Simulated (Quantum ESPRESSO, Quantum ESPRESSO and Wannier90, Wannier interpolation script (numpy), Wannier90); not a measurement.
# 2H RuCl2 monolayer: anomalous Hall and Nernst conductivities from Wannier functions

Wanted: a Wannier model of 2H RuCl2 monolayer with spin–orbit coupling, checked against the run, and its Hall response.

Main program and level: Quantum ESPRESSO and Wannier90; PBE with U = 2 eV on Ru, plane waves, spinors with spin–orbit coupling; Wannier interpolation.

## Step 1: Starting point

The cell holds 3 atoms: 1 Ru and 2 Cl. Its edges and angles: a = 3.160 Å, b = 3.160 Å, c = 16.210 Å, α = 90.0°, β = 90.0°, γ = 120.0°. own sheet built from covalent radii, 13 A of vacuum; start for a relaxation. Vacuum lies along c.

As a file:

```cif
data_structure
_symmetry_space_group_name_H-M 'P 1'
_symmetry_Int_Tables_number 1
_cell_length_a 3.1595
_cell_length_b 3.1595
_cell_length_c 16.2100
_cell_angle_alpha 90.000
_cell_angle_beta 90.000
_cell_angle_gamma 120.000
_cell_volume 140.14
loop_
_atom_site_label
_atom_site_type_symbol
_atom_site_fract_x
_atom_site_fract_y
_atom_site_fract_z
_atom_site_occupancy
Ru1 Ru 0.00000 0.00000 0.50000 1
Cl2 Cl 0.33333 0.66667 0.59908 1
Cl3 Cl 0.33333 0.66667 0.40092 1
```

 

## Step 2: Coarse relaxation

The built sheet is only a guess, so atoms and in-plane cell are relaxed first, cheaply: no spin–orbit coupling and a coarse mesh. The height of the cell is held.

The input, relax.in:

```
&control
  calculation = 'vc-relax', prefix = 'w', outdir = './tmp', pseudo_dir = './pseudo', forc_conv_thr = 2e-03, etot_conv_thr = 1e-5, nstep = 45
/
&system
  ibrav = 0, nat = 3, ntyp = 2
  ecutwfc = 76
  occupations = 'smearing', smearing = 'fd', degauss = 0.003675
  nspin = 2
  starting_magnetization(1) = 0.188
/
&electrons
  conv_thr = 1e-09, mixing_beta = 0.4, electron_maxstep = 100
/
&ions
/
&cell
  cell_dofree = '2Dxy', press_conv_thr = 2.0
/
CELL_PARAMETERS angstrom
 3.1595200000 0.0000000000 0.0000000000
 -1.5797600000 2.7362250000 0.0000000000
 0.0000000000 0.0000000000 16.2100000000
ATOMIC_SPECIES
 Ru 1.0 Ru.upf
 Cl 1.0 Cl.upf
ATOMIC_POSITIONS crystal
 Ru 0.0000000000 0.0000000000 0.5000000000
 Cl 0.3333333300 0.6666666700 0.5990763000
 Cl 0.3333333300 0.6666666700 0.4009237000
K_POINTS automatic
 6 6 1 0 0 0
HUBBARD ortho-atomic
 U Ru-4d 2.0
```

Run with:

```bash
> OMP_NUM_THREADS=1 mpirun -n 4 pw.x -nk 4 -in relax.in > relax.out
```

The program printed:

```text
[excerpt: banner, timings and solver notes left out]
Program PWSCF v.7.5 starts
     bravais-lattice index     =            0
     lattice parameter (alat)  =       5.9706  a.u.
     unit-cell volume          =     945.6981 (a.u.)^3
     number of atoms/cell      =            3
     number of atomic types    =            2
     number of electrons       =        30.00
     number of Kohn-Sham states=           19
[...]
Called by h_psi:
                                        0.00s GPU  (    2497 calls)
     General routines
     Parallel routines
     Hubbard U routines
=------------------------------------------------------------------------------=
   JOB DONE.
=------------------------------------------------------------------------------=
=------------------------------------------------------------------------------=
   JOB DONE.
=------------------------------------------------------------------------------=
[key lines of the parts left out:]
!    total energy              =    -267.66092239 Ry
total magnetization       =     4.00 Bohr mag/cell
the Fermi energy is    -1.0487 ev
convergence has been achieved in  20 iterations
```

Run time: 4.9 min. Hardware: 4 MPI ranks of Arm Neoverse V1, shared host.

Over 11 geometries the lattice constant goes from 3.160 to 3.477 Å and the thickness between the outer atoms from 3.21 to 3.30 Å; the total force ends at 0.0045 eV/Å.

## Step 3: Relaxation

A finer mesh and a tighter force limit carry the relaxation on; a new start also renews the basis for the changed cell.

The input, relax.in:

```
&control
  calculation = 'vc-relax', prefix = 'w', outdir = './tmp', pseudo_dir = './pseudo', forc_conv_thr = 4e-04, etot_conv_thr = 1e-5, nstep = 45
/
&system
  ibrav = 0, nat = 3, ntyp = 2
  ecutwfc = 76
  occupations = 'smearing', smearing = 'fd', degauss = 0.003675
  nspin = 2
  starting_magnetization(1) = 0.188
/
&electrons
  conv_thr = 1e-09, mixing_beta = 0.4, electron_maxstep = 100
/
&ions
/
&cell
  cell_dofree = '2Dxy', press_conv_thr = 0.5
/
CELL_PARAMETERS angstrom
 3.4773188467 0.0000000000 0.0000000000
 -1.7386594233 3.0114464583 0.0000000000
 0.0000000000 0.0000000000 16.2100000000
ATOMIC_SPECIES
 Ru 1.0 Ru.upf
 Cl 1.0 Cl.upf
ATOMIC_POSITIONS crystal
 Ru -0.0000000000 0.0000000000 0.5000000000
 Cl 0.3333333333 0.6666666667 0.6018709677
 Cl 0.3333333333 0.6666666667 0.3981290323
K_POINTS automatic
 7 7 1 0 0 0
HUBBARD ortho-atomic
 U Ru-4d 2.0
```

The program printed:

```text
[excerpt: banner, timings and solver notes left out]
[banner, memory and clock lines left out]
     bravais-lattice index     =            0
     lattice parameter (alat)  =       6.5712  a.u.
     unit-cell volume          =    1145.5110 (a.u.)^3
     number of atoms/cell      =            3
     number of atomic types    =            2
     number of electrons       =        30.00
[...]
total   stress  (Ry/bohr**3)                   (kbar)     P=        0.13
   0.00000379  -0.00000000   0.00000000            0.56       -0.00        0.00
  -0.00000000   0.00000379   0.00000000           -0.00        0.56        0.00
   0.00000000   0.00000000  -0.00000483            0.00        0.00       -0.71
     XML data file, charge density, pseudopotentials, collected wavefunctions
                                        0.00s GPU  (    2238 calls)
     Hubbard U routines
     Hubbard U routines
[key lines of the parts left out:]
!    total energy              =    -267.66264690 Ry
total magnetization       =     4.00 Bohr mag/cell
the Fermi energy is    -1.2996 ev
convergence has been achieved in  17 iterations
```

Elapsed: 5.6 min, on 4 MPI ranks; 23 min of CPU time.

Over 12 geometries the lattice constant goes from 3.477 to 3.549 Å and the thickness between the outer atoms from 3.30 to 3.25 Å; the total force ends at 3.0e-4 eV/Å.

## Step 4: SCF on spinors

Without spin–orbit coupling the anomalous Hall conductivity of a collinear magnet vanishes, so the run uses two-component states. It also sets the energy scale for the windows of the Wannier step. With the coupling on, the direction of the moments lowers the symmetry and decides which components may be finite.

Starting order: parallel moments, majority spin along (0.00, 0.00, 1.00).

The input, scf.in:

```
&control
  calculation = 'scf', prefix = 'w', outdir = './tmp', pseudo_dir = './pseudo'
/
&system
  ibrav = 0, nat = 3, ntyp = 2
  ecutwfc = 71
  occupations = 'smearing', smearing = 'fd', degauss = 0.003675
  nbnd = 39
  noncolin = .true., lspinorb = .true.
  starting_magnetization(1) = 0.188, angle1(1) = 0.0000, angle2(1) = 0.0000
/
&electrons
  conv_thr = 1e-09, mixing_beta = 0.4, mixing_mode = 'plain', electron_maxstep = 100
/
CELL_PARAMETERS angstrom
 3.54942906 0.00000000 0.00000000
 -1.77471453 3.07389573 0.00000000
 0.00000000 0.00000000 16.21000000
ATOMIC_SPECIES
 Ru 1.0 Ru.upf
 Cl 1.0 Cl.upf
ATOMIC_POSITIONS crystal
 Ru 0.00000000 0.00000000 0.50000000
 Cl 0.33333333 0.66666667 0.60027014
 Cl 0.33333333 0.66666667 0.39972986
K_POINTS automatic
 7 7 1 0 0 0
HUBBARD ortho-atomic
 U Ru-4d 2.0
```

Run with:

```bash
> OMP_NUM_THREADS=1 mpirun -n 4 pw.x -nk 4 -in scf.in > scf.out
```

The program printed:

```text
[excerpt: banner, timings and solver notes left out]
[banner, memory and clock lines left out]
     bravais-lattice index     =            0
     lattice parameter (alat)  =       6.7074  a.u.
     unit-cell volume          =    1193.5133 (a.u.)^3
     number of atoms/cell      =            3
     number of atomic types    =            2
     number of electrons       =        30.00
     number of Kohn-Sham states=           39
     kinetic-energy cutoff     =      71.0000  Ry
     charge density cutoff     =     284.0000  Ry
     scf convergence threshold =      1.0E-09
     mixing beta               =       0.4000
     number of iterations used =            8  plain     mixing
     Exchange-correlation= PBE
                           (   1   4   3   4   0   0   0)
     Noncollinear calculation with spin-orbit
     Hubbard projectors: ortho-atomic
     Hubbard parameters of DFT+U (Dudarev formulation) in eV:
     U(Ru-4d) =  2.0000
     Internal variables: lda_plus_u =T, lda_plus_u_kind = 0
     Internal variables: orbital_resolved =F, hub_pot_fix =F, apply_U = F
     celldm(1)=   6.707449  celldm(2)=   0.000000  celldm(3)=   0.000000
     celldm(4)=   0.000000  celldm(5)=   0.000000  celldm(6)=   0.000000
     crystal axes: (cart. coord. in units of alat)
               a(1) = (   1.000000   0.000000   0.000000 )
               a(2) = (  -0.500000   0.866025   0.000000 )
               a(3) = (   0.000000   0.000000   4.566932 )
     reciprocal axes: (cart. coord. in units 2 pi/alat)
               b(1) = (  1.000000  0.577350 -0.000000 )
               b(2) = (  0.000000  1.154701  0.000000 )
               b(3) = (  0.000000 -0.000000  0.218965 )
     PseudoPot. # 1 for Ru read from file:
     ./pseudo/Ru.upf
     Pseudo is Norm-conserving + core correction, Zval = 16.0
     Generated using ONCVPSP code by D. R. Hamann
     PseudoPot. # 2 for Cl read from file:
     ./pseudo/Cl.upf
     Pseudo is Norm-conserving + core correction, Zval =  7.0
     Generated using ONCVPSP code by D. R. Hamann
     atomic species   valence    mass     pseudopotential
     Ru               16.00     1.00000     Ru( 1.00)
     Cl                7.00     1.00000     Cl( 1.00)
     12 Sym. Ops. (no inversion) found
   Cartesian axes
     site n.     atom                  positions (alat units)
         1        Ru     tau(   1) = (   0.0000000   0.0000000   2.2834658  )
[... cut ...]
          k =-0.1429 0.2474 0.0000 ( 12041 PWs)   bands (ev):
   -75.1170 -72.6841 -47.1160 -46.0514 -44.3513 -42.6432 -41.9693 -41.6607
   -16.7493 -16.3977 -16.3800 -15.9879  -6.8343  -6.3462  -6.0339  -5.9593
    -5.8252  -5.5779  -5.2214  -4.5689  -4.4545  -4.1592  -4.1221  -4.0218
    -3.6742  -2.8824  -2.6762  -2.6425  -2.2057  -1.8859  -0.3500  -0.1462
     0.4998   0.7764   2.9873   3.7449   5.2277   5.4105   5.4579
          k =-0.1429 0.4124 0.0000 ( 12072 PWs)   bands (ev):
   -75.1162 -72.6830 -47.1228 -46.0529 -44.3607 -42.6480 -41.9683 -41.6725
   -16.5413 -16.2817 -16.1673 -15.8496  -6.9121  -6.5519  -6.1904  -5.9062
    -5.8586  -5.5768  -5.2139  -5.1480  -4.7477  -4.4980  -4.4484  -4.2578
    -3.7901  -3.2973  -2.8208  -2.3222  -2.1103  -1.6862  -0.4110  -0.0793
     0.7845   1.0618   3.5792   4.4603   5.1713   5.6851   6.4201
          k =-0.1429 0.5774 0.0000 ( 12107 PWs)   bands (ev):
   -75.1160 -72.6826 -47.1259 -46.0535 -44.3650 -42.6502 -41.9678 -41.6777
   -16.4459 -16.2339 -16.0600 -15.7858  -6.9138  -6.7875  -6.2884  -6.1339
    -5.8634  -5.4928  -5.4212  -4.8933  -4.7421  -4.7419  -4.5222  -4.3561
    -3.8611  -3.3567  -3.0165  -2.0842  -1.8838  -1.7104  -0.5511   0.0614
     1.0217   1.0840   3.5398   4.3495   4.7768   5.4726   6.8762
          k =-0.2857 0.4949 0.0000 ( 12091 PWs)   bands (ev):
   -75.1156 -72.6826 -47.1270 -46.0535 -44.3658 -42.6502 -41.9678 -41.6795
   -16.4286 -16.2203 -16.0332 -15.7701  -6.9802  -6.5586  -6.2307  -5.8173
    -5.6043  -5.4965  -5.4154  -5.3936  -4.9404  -4.8876  -4.8193  -4.6884
    -3.8833  -3.3993  -2.7618  -2.0810  -1.8045  -1.6722  -0.8220   0.2109
     0.9463   1.1662   3.8925   4.6751   4.7597   5.5168   6.9715
     the Fermi energy is    -1.2978 ev
!    total energy              =    -267.65057089 Ry
     estimated scf accuracy    <          9.7E-10 Ry
     smearing contrib. (-TS)   =      -0.00001245 Ry
     internal energy E=F+TS    =    -267.65055844 Ry
     The total energy is F=E-TS. E is the sum of the following terms:
     one-electron contribution =    -904.14259696 Ry
     hartree contribution      =     453.60703500 Ry
     xc contribution           =     -51.99474687 Ry
     ewald contribution        =     234.81528299 Ry
     Hubbard energy            =       0.06446740 Ry
     total magnetization       =     0.00    -0.00     3.94 Bohr mag/cell
     absolute magnetization    =     3.95 Bohr mag/cell
     convergence has been achieved in  18 iterations
     XML data file, charge density, pseudopotentials, collected wavefunctions
                                        0.00s GPU  (     236 calls)
     Hubbard U routines
Note: The following floating-point exceptions are signalling: IEEE_UNDERFLOW_FLAG
Note: The following floating-point exceptions are signalling: IEEE_UNDERFLOW_FLAG
Note: The following floating-point exceptions are signalling: IEEE_UNDERFLOW_FLAG
Note: The following floating-point exceptions are signalling: IEEE_UNDERFLOW_FLAG
Note: The following floating-point exceptions are signalling: IEEE_UNDERFLOW_FLAG
Note: The following floating-point exceptions are signalling: IEEE_UNDERFLOW_FLAG
Note: The following floating-point exceptions are signalling: IEEE_UNDERFLOW_FLAG
```

Wall time 2.1 min (4 MPI ranks); 8.4 min of CPU time.

Numbers from this step:

```
Fermi energy           : -1.298 eV
magnetization          : 0, 0, 3.94 μB
absolute magnetization : 3.95 μB
```

Spin moment in the sphere by atom:

```csv
atom,x (μB),y (μB),z (μB),size
Ru1,0.00,0.00,2.98,2.98
Cl2,0.00,0.00,0.27,0.27
Cl3,0.00,0.00,0.27,0.27
```

The run ends ferromagnetic, in the typed pattern.

## Step 5: Reference path

A path that lies mostly off the mesh serves as the test of the interpolation.

The input, bands.in:

```
&control
  calculation = 'bands', prefix = 'w', outdir = './tmp', pseudo_dir = './pseudo', verbosity = 'low'
/
&system
  ibrav = 0, nat = 3, ntyp = 2
  ecutwfc = 71
  occupations = 'smearing', smearing = 'fd', degauss = 0.003675
  nbnd = 39
  noncolin = .true., lspinorb = .true.
  starting_magnetization(1) = 0.188, angle1(1) = 0.0000, angle2(1) = 0.0000
/
&electrons
  conv_thr = 1e-09, mixing_beta = 0.4, mixing_mode = 'plain', electron_maxstep = 100, diago_full_acc = .true.
/
CELL_PARAMETERS angstrom
 3.54942906 0.00000000 0.00000000
 -1.77471453 3.07389573 0.00000000
 0.00000000 0.00000000 16.21000000
ATOMIC_SPECIES
 Ru 1.0 Ru.upf
 Cl 1.0 Cl.upf
ATOMIC_POSITIONS crystal
 Ru 0.00000000 0.00000000 0.50000000
 Cl 0.33333333 0.66666667 0.60027014
 Cl 0.33333333 0.66666667 0.39972986
K_POINTS crystal_b
4
 0.00000000 0.00000000 0.00000000 10
 0.50000000 0.00000000 0.00000000 10
 0.33333333 0.33333333 0.00000000 10
 0.00000000 0.00000000 0.00000000 10
HUBBARD ortho-atomic
 U Ru-4d 2.0
```

Run with:

```bash
> OMP_NUM_THREADS=1 mpirun -n 4 pw.x -nk 4 -in bands.in > bands.out
```

The program printed:

```text
[excerpt: banner, timings and solver notes left out]
[banner, memory and clock lines left out]
     bravais-lattice index     =            0
     lattice parameter (alat)  =       6.7074  a.u.
     unit-cell volume          =    1193.5133 (a.u.)^3
     number of atoms/cell      =            3
     number of atomic types    =            2
     number of electrons       =        30.00
     number of Kohn-Sham states=           39
     kinetic-energy cutoff     =      71.0000  Ry
     charge density cutoff     =     284.0000  Ry
     Exchange-correlation= PBE
[...]
0.2638   0.4241   1.6083   2.2306   4.4061   4.5516   4.5537
          k = 0.0000 0.0000 0.0000 ( 12005 PWs)   bands (ev):
   -75.1185 -72.6856 -47.1072 -46.0496 -44.3387 -42.6366 -41.9708 -41.6455
   -17.0068 -16.6717 -16.4941 -16.1592  -7.1213  -6.4856  -6.2251  -6.0663
    -5.4629  -5.3599  -4.1433  -4.0721  -4.0201  -3.8264  -3.7349  -3.4944
    -3.4916  -2.4139  -2.3469  -2.3364  -2.2844  -2.0705  -0.2616  -0.0418
     0.2589   0.4016   1.4824   2.0997   4.3157   4.4655   4.5056
     XML data file, pseudopotentials, collected wavefunctions
                                        0.00s GPU  (     555 calls)
     Hubbard U routines
     Hubbard U routines
```

It took 2.5 min on 4 MPI ranks; 10 min of CPU time.

## Step 6: Non-self-consistent run

This interface needs every point of a uniform mesh, without symmetry, and many empty states for the outer window.

The input, nscf.in:

```
&control
  calculation = 'nscf', prefix = 'w', outdir = './tmp', pseudo_dir = './pseudo', verbosity = 'low'
/
&system
  ibrav = 0, nat = 3, ntyp = 2
  ecutwfc = 71
  occupations = 'smearing', smearing = 'fd', degauss = 0.003675
  nbnd = 102
  noncolin = .true., lspinorb = .true.
  starting_magnetization(1) = 0.188, angle1(1) = 0.0000, angle2(1) = 0.0000
  nosym = .true., noinv = .true.
/
&electrons
  conv_thr = 1e-09, mixing_beta = 0.4, mixing_mode = 'plain', electron_maxstep = 100, diago_full_acc = .true.
/
CELL_PARAMETERS angstrom
 3.54942906 0.00000000 0.00000000
 -1.77471453 3.07389573 0.00000000
 0.00000000 0.00000000 16.21000000
ATOMIC_SPECIES
 Ru 1.0 Ru.upf
 Cl 1.0 Cl.upf
ATOMIC_POSITIONS crystal
 Ru 0.00000000 0.00000000 0.50000000
 Cl 0.33333333 0.66666667 0.60027014
 Cl 0.33333333 0.66666667 0.39972986
K_POINTS crystal
25
 0.0000000000 0.0000000000 0.0000000000 0.04000000
 0.0000000000 0.2000000000 0.0000000000 0.04000000
 0.0000000000 0.4000000000 0.0000000000 0.04000000
 ... (the rest of the uniform mesh)
HUBBARD ortho-atomic
 U Ru-4d 2.0
```

Run with:

```bash
> OMP_NUM_THREADS=1 mpirun -n 4 pw.x -nk 4 -in nscf.in > nscf.out
```

The program printed:

```text
[excerpt: banner, timings and solver notes left out]
[banner, memory and clock lines left out]
     bravais-lattice index     =            0
     lattice parameter (alat)  =       6.7074  a.u.
     unit-cell volume          =    1193.5133 (a.u.)^3
     number of atoms/cell      =            3
     number of atomic types    =            2
     number of electrons       =        30.00
     number of Kohn-Sham states=          102
     kinetic-energy cutoff     =      71.0000  Ry
     charge density cutoff     =     284.0000  Ry
[...]
12.9348  13.0238  13.1994  13.3401  13.3839  13.5308  13.7225  13.8898
    14.2853  14.3793  14.4291  14.4911  14.4951  14.6879  14.7648  14.8974
    15.8494  16.1857  16.2674  16.5165  16.6528  16.7380  16.7626  16.8791
    17.4087  17.5288  17.7365  17.7401  17.7409  17.9618  19.1907  19.4466
    19.6677  19.6855  19.9070  19.9538  20.0826  20.2490
     the Fermi energy is    -1.2719 ev
     (compare with:    -1.2978 eV, computed in scf)
     XML data file, pseudopotentials, collected wavefunctions
                                        0.00s GPU  (     570 calls)
     Hubbard U routines
     Hubbard U routines
```

Run time: 9.3 min. Hardware: 4 MPI ranks; 37 min of CPU time.

## Step 7: The interface to Wannier90

Overlaps between neighbouring points give spreads and the position operator; the spin matrices serve the spin current.

The input, pw2wan.in:

```
&inputpp
  outdir = './tmp', prefix = 'w', seedname = 'w'
  write_mmn = .true., write_amn = .true., write_spn = .true., spn_formatted = .true.
/
```

Run with:

```bash
> OMP_NUM_THREADS=1 mpirun -n 4 pw2wannier90.x -in pw2wan.in > pw2wannier90.out
```

The program printed:

```text
[excerpt: banner, timings and solver notes left out]
[banner, memory and clock lines left out]
     Reading nscf_save data
     ./tmp/w.save/
     IMPORTANT: XC functional enforced from input :
     Exchange-correlation= PBE
                           (   1   4   3   4   0   0   0)
     Any further DFT definition will be discarded
     Please, verify this is what you really want
     Reading collected, re-writing distributed wavefunctions
      Spin CASE ( non-collinear )
  Wannier mode is: standalone
  -----------------
  *** Reading nnkp
  -----------------
[...]
0.000000    0.000000    2.283466  2  1  1    1.000000
[... cut ...]
  *** Compute  A projections
  Number of local k points =       25
  AMN calculated
  ---------------
  *** Compute  M
  ---------------
  Number of local k points =       25
  MMN calculated
  ------------------
  *** Compute  Spin
  ------------------
  Number of local k points =       25
  SPIN calculated
  *** Orbital terms are not computed
  *** SHC terms are not computed
  ----------------
  *** Write bands
  ----------------
  *** Plot info is not printed
  *** Parity info is not printed
  ------------
  *** Stop pp
  ------------
     Internal routines:
     Internal routines:
```

Wall time 55 s (4 MPI ranks); 3.6 min of CPU time.

(Continued in part 2 of 4.)

[Logs and program files are shortened in this print: banners, set-up blocks, solver, clock and traceback lines can be left out without a mark of their own.]

[Logs are printed without paths, hosts, clocks, repeated set-up lines and the standing remarks that a program may print on its own settings, such as how far it seeks lower states.]

[Hosts, paths, dates, database ids (printed as entryN), source tags and the programs' standing remarks are cut or masked in the printed files.]

[Where a cell is said to come from a database of computed structures, the database is the Materials Project.]

[Lattice constants of own cells that a recipe calls measured were typed without a cited source.]
